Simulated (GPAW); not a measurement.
Records of electronic-structure calculations. Some values are withheld and marked by numbers in brackets.

Screening of a field by BiCl3 monolayer. The cell holds 8 atoms: 6 Cl and 2 Bi. Its edges and angles: a = 7.129 Å, b = 7.129 Å, c = 21.137 Å, α = 90.0°, β = 90.0°, γ = 120.0°. Vacuum lies along c. The calculation used GPAW, PAW setups; slab in vacuum (and 2 further levels or steps) in GPAW 26.7.0, with mode pw, cutoff 400 eV, PBE, k mesh (6, 6), fermi-dirac smearing, smearing width 0.05 eV, nbands 160, dipole on, probe 6.8 Å, vac 9 Å in one of its runs. The work function, both faces (Fermi level placed in the gap by the smearing) is 5.46 eV and the ionisation energy from the upper face (highest filled level on the mesh) is 7.79 eV. The electron affinity from the upper face (lowest empty Kohn-Sham level on the mesh) is 4.44 eV, the dipole along the normal is -4.2e-4 e Å and the induced dipole per field is [1]. The out-of-plane polarisability per area, α/(ε0 A) is 4.19 Å. It took 10 runs, 2.3 h in all on 1 thread of Arm Neoverse V1, shared host (the runs of this entry). The layer's cell and atoms come from the relaxation; spin-orbit coupling and temperature are left out.

**Question.** What are the withheld values?

[1] induced dipole per field (BiCl3 monolayer): 1.02 e Å per V/Å. The field induces 1.02 e Å per V/Å, a polarisable thickness α/(ε0 A) of 4.19 Å beside 3.14 Å between the outermost nuclei. A perfect conductor would give the distance between its two image planes; a dielectric of thickness t gives t(1 - 1/ε).

[Hosts, paths, dates, database ids (printed as entryN), source tags and the programs' standing remarks are cut or masked in the printed files.]
